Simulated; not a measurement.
## 1T-SbSI monolayer in a perpendicular field

What dipole does a perpendicular field induce in the 1T-SbSI monolayer, and does the gap follow? A positive field points along +c.

Main program and level: unnamed code; plane-wave DFT, PBE-D3(BJ), built-in PAW, in the first sound run; inputs show where later runs differ.

## 1. Set-up

The cell holds 3 atoms: 1 I, 1 Sb and 1 S. Its edges and angles: a = 4.137 Å, b = 4.137 Å, c = 20.872 Å, α = 90.0°, β = 90.0°, γ = 120.0°. Vacuum lies along c.

## 2. Relaxing the slab

The starting cell is a guess, so the in-plane lattice and the atoms are relaxed first, with the slab cut off from its images along the normal. The program lengthens the vector along the normal by itself, so c and the volume that it reports differ from the typed ones.

input.yaml reads:

```yaml
crystal:
  lattice:
    - [4.137, 0.0, 0.0]
    - [-2.0685, 3.5827470955, 0.0]
    - [0.0, 0.0, 20.8719264494]
  atoms:
    - { symbol: I, position: [0.6666666667, 0.3333333333, 0.4312012129] }
    - { symbol: Sb, position: [0.0, 0.0, 0.51725474] }
    - { symbol: S, position: [0.3333333333, 0.6666666667, 0.5687987871] }
  periodic: [true, true, false]
kpoints:
  mp_grid: { grid: [12, 12, 1] }
hamiltonian:
  xc: pbe
  dispersion: d3bj
scf:
  occupations: { method: fermi_dirac, width: 0.05 }
  convergence: { dr2_threshold: 1.0e-09 }
relax:
  f_tol: 0.004
  max_steps: 90
  cell: {}
output:
  write_potential: true
  write_density: true
  volumetric_format: npy
```

Run with:

```bash
dft run input.yaml --threads 4 --pin off --max-ram 6144MiB --backend cpu --events-out ev --progress --plain --runs-dir out
```

Numbers of over 12 decimals in the logs are rounded to 6 here.

The program printed:

```text
Warning: crystal.periodic: the lattice vector that does not repeat stood 0.000° off the slab's normal, 20.872 Å along it as the deck builds it. The run solves the slab on a vector along the normal, 29.544 Å long, with every atom where it was (on the deck's vector they left 18.00 Å outside them, and the widest stretch free of ions among them is 1.80 Å). A fractional position that the run reports is one of the run's ce [...]
Warning: relax.cell: scf.convergence.dr2_threshold = 1e-9 eV is looser than the 1.8106485273e-10 eV advised for a relaxation that steers and ends on the stress (1e-10 eV for each atom of the cell: 3, times the square of relax.cell.stress_2d_tol = 0.05 N/m over 12.9 Å (the atoms' height at the walk's start and 5 Å past either face), 3.884e-2 GPa, over a crystal's default 0.05). What an SCF threshold leaves in a stress goes as its square root, and in the free energy as the threshold itself, and one threshold admits the most on a small cell: [figures from the program's tests cut] Set scf.convergence.dr2_threshold to 1.8106485273e-10 eV or tighter. [rest of the remark cut]
crystal.periodic: the lattice vector that does not repeat stood 0.000° off the slab's normal, 20.872 Å along it as the deck builds it. The run solves the slab on a vector along the normal, 29.544 Å long, with every atom where it was (on the deck's vector they left 18.00 Å outside them, and the widest stretch free of ions among them is 1.80 Å). A fractional position that the run reports is one of the run's cell, which [...]
Engine: dft, aarch64-unknown-linux-gnu
Pseudopotentials: kind: paw
Pseudopotential: I, paw, valence charge 17, recommended cutoff 420 eV (normal), I.paw
Pseudopotential: Sb, paw, valence charge 15, recommended cutoff 420 eV (normal), Sb.paw
Pseudopotential: S, paw, valence charge 6, recommended cutoff 420 eV (normal), S.paw
Functional definition: PBE
  parameter kappa = 0.804
  parameter beta = 0.066725
  exchange = pbe_x(kappa = kappa, mu = beta*pi^2/3)
  correlation = pbe_c(beta = beta)
Crystal: 3 atoms, lattice volume = 437.894 Å³
Basis set: ecut = 420 eV, 8451 PW (Γ), exchange–correlation on 60×60×400 points (8 copies of the dense FFT grid, shifted against one another)
Bands: 23, of which v1, the nominal top of the filled ones, is band 19 counted from 1 (18 counted from 0)
Symmetry: 6 space group operations
Space group: P3m1 (ITA 156), of the structure as read, at distance tolerance 7.6e-5 Å
k-points: 19 of 144 (time reversal used)
Non-local potential: I, projectors of the file, l = 0: 2, l = 1: 2, l = 2: 2, l = 3: 2
Non-local potential: Sb, projectors of the file, l = 0: 2, l = 1: 2, l = 2: 2, l = 3: 2
Non-local potential: S, projectors of the file, l = 0: 2, l = 1: 2, l = 2: 2
PAW form: soft (Blöchl's): semilocal exchange-correlation on the pseudo side does not see the compensation charge
PAW one-centre angular grid: I, 590 points (default); XC on 64 Gauss nodes
PAW one-centre angular grid: Sb, 590 points (default); XC on 64 Gauss nodes
PAW one-centre angular grid: S, 110 points (default); XC on 64 Gauss nodes
Initial density: superposition of atomic densities (neutral atoms: chi_scale 0, normalization atom), corrected by the library's trained network
Initial wavefunctions: pseudopotential atomic-orbital guess
Functional: x = pbe(κ = 0.804, μ = 0.219515), c = pbe(β = 0.066725)
SCF iter   1: F=—  HF=-14900.622412 eV  |F-HF|=—  |Δ(HF+E_count)|=         —  Δρ=9.35e-4  dr2=1.77e-2  ethr=1.77e-3  ⟨swp⟩=16.1  Hψ=3487  notcnv=0
preconditioner: auto → Resta (q_TF=auto, 1.815 Å⁻¹)  ε∞=1.7  [insulator: Δε(μ)=0.961 eV  Ē_g=9.133 eV  σ=0.050 eV  W_gap=1.00  n_scr=46 (ndim 8)  ℏωp=7.5 eV  f_vac=0.774  D(μ)=0.00/eV (n_scr^D=0)  ε∞_Penn≈1.7  vacuum switching on, ρ_ref=6.0e-3 e/Å³]
SCF iter   2: F=—  HF=-14900.619652 eV  |F-HF|=—  |Δ(HF+E_count)|=   2.76e-3  Δρ=6.10e-4  dr2=9.44e-3  ethr=4.67e-5  ⟨swp⟩=4.3  Hψ=1358  notcnv=0
SCF iter   3: F=—  HF=-14900.620290 eV  |F-HF|=—  |Δ(HF+E_count)|=   6.38e-4  Δρ=5.67e-4  dr2=1.34e-2  ethr=2.48e-5  ⟨swp⟩=3.2  Hψ=649  notcnv=0
SCF iter   4: F=—  HF=-14900.619263 eV  |F-HF|=—  |Δ(HF+E_count)|=   1.03e-3  Δρ=1.84e-4  dr2=3.19e-4  ethr=2.48e-5  ⟨swp⟩=2.5  Hψ=560  notcnv=0
SCF iter   5: F=—  HF=-14900.619565 eV  |F-HF|=—  |Δ(HF+E_count)|=   3.02e-4  Δρ=6.54e-5  dr2=2.62e-5  ethr=8.40e-7  ⟨swp⟩=3.1  Hψ=786  notcnv=0
SCF iter   6: F=—  HF=-14900.619560 eV  |F-HF|=—  |Δ(HF+E_count)|=   4.63e-6  Δρ=2.07e-5  dr2=2.17e-6  ethr=6.90e-8  ⟨swp⟩=3.4  Hψ=882  notcnv=0
SCF iter   7: F=—  HF=-14900.619538 eV  |F-HF|=—  |Δ(HF+E_count)|=   2.15e-5  Δρ=5.81e-6  dr2=1.29e-7  ethr=5.72e-9  ⟨swp⟩=3.1  Hψ=876  notcnv=0
SCF iter   8: F=—  HF=-14900.619539 eV  |F-HF|=—  |Δ(HF+E_count)|=   7.31e-7  Δρ=1.34e-6  dr2=8.29e-9  ethr=3.41e-10  ⟨swp⟩=3.0  Hψ=909  notcnv=0
SCF iter   9: F=-14900.619539 eV  HF=-14900.619539 eV  |F-HF|=4.37e-9  |Δ(HF+E_count)|=   2.01e-8  Δρ=3.92e-7  dr2=7.36e-10  ethr=2.63e-12  ⟨swp⟩=10.2  Hψ=3639  notcnv=0
SCF 1 converged in 9 iterations: F = -14900.619539 eV  dr2 = 7.36e-10
  greatest PAW one-centre occupation: 0.999 electrons in one spin orbital (limit 2), on the I atom at site 0 (counted from 0), in its partial waves of l = 2
relax step   1: F+E_penalty+E_count = -14900.61953920 eV  Δ(F+E_penalty+E_count) = +0.000e0 eV  max|allowed force component| = 1.817e0 eV/Å  Δτ_max = 0.0000 Å  P = +2.375 N/m  Ω = 437.894 Å³  fix = [c, alpha, beta]  reactions: c +0.000 N/m  (9 SCF iters, accepted)
Crystal: 3 atoms, lattice volume = 439.957 Å³
Basis set: ecut = 420 eV, 8457 PW (Γ), exchange–correlation on 60×60×400 points (8 copies of the dense FFT grid, shifted against one another)
Initial density: handed on by an earlier stage of this run
Initial wavefunctions: those handed on with the density
iter 1 solved again at ethr=8.71e-4 eV; its pass at ethr=3.10e-3 eV (dr2=3.31e-1 eV) is discarded
SCF iter   1: F=—  HF=-14900.984949 eV  |F-HF|=—  |Δ(HF+E_count)|=         —  Δρ=3.32e-3  dr2=3.22e-1  ethr=8.71e-4  ⟨swp⟩=1.9  Hψ=3174  notcnv=0
preconditioner: auto → Resta (q_TF=auto, 1.814 Å⁻¹)  ε∞=1.7  [insulator: Δε(μ)=1.418 eV  Ē_g=8.780 eV  σ=0.050 eV  W_gap=1.00  n_scr=46 (ndim 8)  ℏωp=7.5 eV  f_vac=0.762  D(μ)=0.00/eV (n_scr^D=0)  ε∞_Penn≈1.7  vacuum switching on, ρ_ref=5.6e-3 e/Å³]
SCF iter   2: F=—  HF=-14901.092517 eV  |F-HF|=—  |Δ(HF+E_count)|=   1.08e-1  Δρ=5.69e-3  dr2=1.67e0  ethr=8.47e-4  ⟨swp⟩=5.2  Hψ=1228  notcnv=0  recentre
SCF iter   3: F=—  HF=-14900.953184 eV  |F-HF|=—  |Δ(HF+E_count)|=   1.39e-1  Δρ=1.81e-3  dr2=3.57e-2  ethr=8.47e-4  ⟨swp⟩=4.7  Hψ=1036  notcnv=0
[...]
SCF iter   8: F=—  HF=-14901.009865 eV  |F-HF|=—  |Δ(HF+E_count)|=   2.00e-5  Δρ=9.16e-6  dr2=8.84e-7  ethr=4.99e-9  ⟨swp⟩=2.3  Hψ=717  notcnv=0
SCF iter   9: F=—  HF=-14901.009865 eV  |F-HF|=—  |Δ(HF+E_count)|=   1.76e-7  Δρ=2.16e-6  dr2=3.62e-8  ethr=2.33e-9  ⟨swp⟩=2.8  Hψ=737  notcnv=0
SCF iter  10: F=—  HF=-14901.009865 eV  |F-HF|=—  |Δ(HF+E_count)|=   1.48e-8  Δρ=6.97e-7  dr2=3.02e-9  ethr=9.53e-11  ⟨swp⟩=3.3  Hψ=811  notcnv=0
SCF iter  11: F=-14901.009865 eV  HF=-14901.009865 eV  |F-HF|=2.36e-11  |Δ(HF+E_count)|=   1.50e-9  Δρ=1.31e-7  dr2=8.52e-11  ethr=2.63e-12  ⟨swp⟩=11.2  Hψ=3122  notcnv=0
SCF 3 converged in 11 iterations: F = -14901.009865 eV  dr2 = 8.52e-11
relax step   3: F+E_penalty+E_count = -14901.00986499 eV  Δ(F+E_penalty+E_count) = -6.190e-2 eV  max|allowed force component| = 2.042e-1 eV/Å  Δτ_max = 0.1311 Å  P = -0.781 N/m  Ω = 425.570 Å³  energy of the carried Pulay correction = +3.727e-4 eV  fix = [c, alpha, beta]  reactions: c -0.000 N/m  (11 SCF iters, accepted)
[...]
relax step   4: F+E_penalty+E_count = -14901.01849879 eV  Δ(F+E_penalty+E_count) = -8.634e-3 eV  max|allowed force component| = 7.148e-2 eV/Å  Δτ_max = 0.0203 Å  P = -0.363 N/m  Ω = 418.760 Å³  energy of the carried Pulay correction = +5.834e-4 eV  fix = [c, alpha, beta]  reactions: c -0.000 N/m  (10 SCF iters, accepted)
[...]
relax step   5: F+E_penalty+E_count = -14901.02012137 eV  Δ(F+E_penalty+E_count) = -1.623e-3 eV  max|allowed force component| = 3.226e-2 eV/Å  Δτ_max = 0.0013 Å  P = -0.005 N/m  Ω = 415.040 Å³  energy of the carried Pulay correction = +6.998e-4 eV  fix = [c, alpha, beta]  reactions: c -0.000 N/m  (8 SCF iters, accepted)
[...]
relax step   6: F+E_penalty+E_count = -14901.02026418 eV  Δ(F+E_penalty+E_count) = -1.428e-4 eV  max|allowed force component| = 5.143e-3 eV/Å  Δτ_max = 0.0053 Å  P = +0.001 N/m  Ω = 414.465 Å³  energy of the carried Pulay correction = +7.179e-4 eV  fix = [c, alpha, beta]  reactions: c +0.000 N/m  (8 SCF iters, accepted)
[...]
relax step   7: F+E_penalty+E_count = -14901.02026470 eV  Δ(F+E_penalty+E_count) = -5.187e-7 eV  max|allowed force component| = 2.170e-3 eV/Å  Δτ_max = 0.0005 Å  P = -0.001 N/m  Ω = 414.486 Å³  energy of the carried Pulay correction = +7.172e-4 eV  fix = [c, alpha, beta]  reactions: c -0.000 N/m  (6 SCF iters, accepted)
Basis set: ecut = 420 eV, 8115 PW (Γ), exchange–correlation on 54×54×400 points (8 copies of the dense FFT grid, shifted against one another)
Initial wavefunctions: pseudopotential atomic-orbital guess (no wavefunctions were taken with the density)
iter 1 solved again at ethr=3.25e-6 eV; its pass at ethr=3.10e-3 eV (dr2=1.23e-3 eV) is discarded
SCF iter   1: F=—  HF=-14901.019613 eV  |F-HF|=—  |Δ(HF+E_count)|=         —  Δρ=2.02e-5  dr2=2.60e-7  ethr=3.25e-6  ⟨swp⟩=5.1  Hψ=4870  notcnv=0
eigensolver tolerance schedule: the retry pair's looser diagonalisation over-reported the residual by 4737.24 of it (diagonalisation noise at an unbounded share of the residual, at the tolerance the schedule requests for it); recorded, not acted on — ethr = c·dr2/N_el stays at c = 1.0e-1
preconditioner: auto → Resta (q_TF=auto, 1.832 Å⁻¹)  ε∞=1.8  [insulator: Δε(μ)=1.647 eV  Ē_g=8.687 eV  σ=0.050 eV  W_gap=1.00  n_scr=34 (ndim 8)  ℏωp=7.7 eV  f_vac=0.754  D(μ)=0.00/eV (n_scr^D=0)  ε∞_Penn≈1.8  vacuum switching on, ρ_ref=5.5e-3 e/Å³]
SCF iter   2: F=—  HF=-14901.019587 eV  |F-HF|=—  |Δ(HF+E_count)|=   2.61e-5  Δρ=9.79e-6  dr2=9.94e-8  ethr=6.85e-10  ⟨swp⟩=5.3  Hψ=1448  notcnv=0
SCF iter   3: F=—  HF=-14901.019587 eV  |F-HF|=—  |Δ(HF+E_count)|=   2.01e-7  Δρ=4.62e-6  dr2=6.58e-7  ethr=2.62e-10  ⟨swp⟩=3.5  Hψ=936  notcnv=0  recentre
SCF iter   4: F=—  HF=-14901.019587 eV  |F-HF|=—  |Δ(HF+E_count)|=   3.49e-8  Δρ=1.92e-6  dr2=4.36e-8  ethr=2.62e-10  ⟨swp⟩=2.5  Hψ=601  notcnv=0
SCF iter   5: F=—  HF=-14901.019587 eV  |F-HF|=—  |Δ(HF+E_count)|=   1.70e-9  Δρ=7.87e-7  dr2=1.10e-9  ethr=1.15e-10  ⟨swp⟩=1.8  Hψ=534  notcnv=0
SCF iter   6: F=-14901.019587 eV  HF=-14901.019587 eV  |F-HF|=7.46e-11  |Δ(HF+E_count)|=   1.08e-9  Δρ=2.02e-7  dr2=9.06e-11  ethr=2.63e-12  ⟨swp⟩=16.1  Hψ=3680  notcnv=0
SCF 8 converged in 6 iterations: F = -14901.019587 eV  dr2 = 9.06e-11
relax step   8: F+E_penalty+E_count = -14901.01958683 eV  Δ(F+E_penalty+E_count) = +6.779e-4 eV  max|allowed force component| = 2.259e-3 eV/Å  Δτ_max = 0.0000 Å  P = -0.002 N/m  Ω = 414.486 Å³  fix = [c, alpha, beta]  reactions: c -0.000 N/m  stress off target by 1.68e-3 N/m on what of the cell is left free  SCF on the basis re-selected at this cell (its energy is not comparable with the rows above)  (6 SCF iters)
basis re-selected at this cell: Δ(F+E_penalty+E_count) = +6.779e-4 eV, ΔP = -0.001 N/m vs the last step (what re-selecting the basis moved, of the pressure what is left beyond the Pulay correction that the steps carried, after the strain that the cell walked since its last selection, with what the two solves' SCF thresholds leave and, on support functions, any second-order correction that the steps lacked; it is no measure of the basis error at this ecutwfc). The dense FFT grid was sized anew with the basis: this SCF ran on 27×27×200 points, the steps before it on 30×30×200, so part of this shift can come from that change (see relax.cell in the input reference). [rest of the remark cut]
SCF converged after 6 iterations
Free energy (F): -14901.019587 eV
Harris-Foulkes:  -14901.019587 eV  (|F-HF|=7.46e-11)
Internal energy: -14901.019587 eV  (E = F + TS)
E sigma→0 (E₀):  -14901.019587 eV
Entropy (-TS):   -0.000000 eV (-0.000 meV/atom)
Fermi energy:    -4.954544 eV
--- Per-component energies (eV) ---
  E_band       = -1046.868941
  E_kinetic    = 499.891970
  E_local      = -57111.144987  (includes V_loc(G=0)·N_el)
  E_nonlocal   = 298.228258
  E_hartree    = 28243.866823
  E_xc         = -362.811575
  E_vxc        = -310.945459  (∫ρ·V_xc dr)
  E_paw        = -9988.935234  (= ΣΔE_a)
  E_vpaw       = -910.632436  (= ΣTr[D̂ρ^β])
  E_aug_tail   = -0.000009  (compensation charges beyond the density's cutoff)
  E_ewald      = 23520.657090
  E_disp       = -0.771923  (pairwise vdW)
  E_smearing   = -0.000000  (= −TS)
  E_closure    = -0.000000  (closes the sum)
  Σ components = -14901.019587   (vs F -14901.019587, Δ=0.00e0)
--- Forces (eV/Å), atoms counted from 1 ---
  atom   1  I      0.00000000     0.00000000     0.00113623
  atom   2  Sb    -0.00000000     0.00000000    -0.00225889
  atom   3  S     -0.00000000     0.00000000     0.00112265
  max |Σ_I F_I| component: 1.87e-8 eV/Å
--- 2D stress c σ (N/m, compression-positive) ---
       -0.001681       0.000000      -0.000000
        0.000000      -0.001681      -0.000000
       -0.000000      -0.000000      -0.000000
  P = ½ c Tr σ = -0.0017 N/m
--- Band table (eV; the first three rows and the last of 19) ---
  k-point 0: bands = [... 15 lower, -7.7875, -6.4968, -6.3714, -6.3714, -4.2029, -3.4993, -3.4993, -0.6943]
  k-point 1: bands = [... 15 lower, -7.7097, -6.7783, -6.4003, -6.1501, -4.0348, -3.4482, -3.3808, -0.5897]
  k-point 2: bands = [... 15 lower, -7.7640, -7.3859, -6.4926, -5.8729, -4.0016, -3.0919, -2.9962, -0.3743]
  k-point 18: bands = [... 15 lower, -9.3735, -7.5422, -7.5189, -6.2647, -2.6588, -2.5714, -2.1402, 1.2912]
  the weakly bound empty levels are not read free of the cell's end (no_gap_told)
--- Relaxed structure (7 steps of the walk, 7 accepted, 1 SCFs on fresh bases) ---
  F+E_penalty+E_count = -14901.01958683 eV   max|allowed force component| = 2.259e-3 eV/Å   (the final SCF, on the basis selected at the relaxed cell)
  cell:  # Å, volume = 414.4861 Å³
    - [4.024910, 0, 0]
    - [-2.012455, 3.485674, 0]
    - [0, 0, 29.543853]
  atoms:
    - { symbol: I, position: [0.666667, 0.333333, 0.293813] }
    - { symbol: Sb, position: [1.6432896697639e-19, 3.286579339527797e-19, 0.366503] }
    - { symbol: S, position: [0.333333, 0.666667, 0.411583] }
```

Wall time 40 s (4 threads of Arm Neoverse V2, shared host); peak memory 0.77 GiB.

Relaxation path:

```
step  energy less that of the first step (eV)  largest force component (eV/Å)  volume (Å³)
   1                                   0.0000                          1.8170       437.89
   2                                  -0.3284                          0.5019       439.96
   3                                  -0.3903                          0.2042       425.57
   4                                  -0.3990                          0.0715       418.76
   5                                  -0.4006                          0.0323       415.04
   6                                  -0.4007                          0.0051       414.47
   7                                  -0.4007                          0.0022       414.49
  8*                                  -0.4000                          0.0023       414.49
```

Relaxation steps marked * repeat the geometry before them on a plane-wave basis chosen anew for their cell, so energy and pressure can jump there.

Forces are held to the 6 operations that the run works with; a distortion that breaks them can't arise in this run.

```
cell as run  before  after  change
      a (Å)   4.137  4.025  -2.7 %
      b (Å)   4.137  4.025  -2.7 %
```

The atoms that moved most (Å, along periodic axes as changes of fractional coordinates times the final cell, across vacuum about the mean position):

```
atom     dx     dy      dz  length
  I1  0.000  0.000  -0.320   0.320
  S3  0.000  0.000   0.288   0.288
 Sb2  0.000  0.000   0.032   0.032
```

The relaxed structure:

```cif
data_structure
_symmetry_space_group_name_H-M 'P 1'
_symmetry_Int_Tables_number 1
_cell_length_a 4.0249
_cell_length_b 4.0249
_cell_length_c 29.5439
_cell_angle_alpha 90.000
_cell_angle_beta 90.000
_cell_angle_gamma 120.000
_cell_volume 414.49
loop_
_atom_site_label
_atom_site_type_symbol
_atom_site_fract_x
_atom_site_fract_y
_atom_site_fract_z
_atom_site_occupancy
I1 I 0.66667 0.33333 0.29381 1
Sb2 Sb 0.00000 0.00000 0.36650 1
S3 S 0.33333 0.66667 0.41158 1
```

The lattice constant a goes from 4.137 to 4.025 Å.

(Continued in part 2 of 4.)

[Logs are printed without paths, hosts, clocks, repeated set-up lines and the standing remarks that a program may print on its own settings, such as how far it seeks lower states.]

[Hosts, paths, dates, database ids (printed as entryN), source tags and the programs' standing remarks are cut or masked in the printed files.]

[Maps of the electrostatic potential energy from the program leave out the sawtooth potential of an applied field or a dipole correction, so their vacuum need not be flat; planar profiles and work functions include it.]
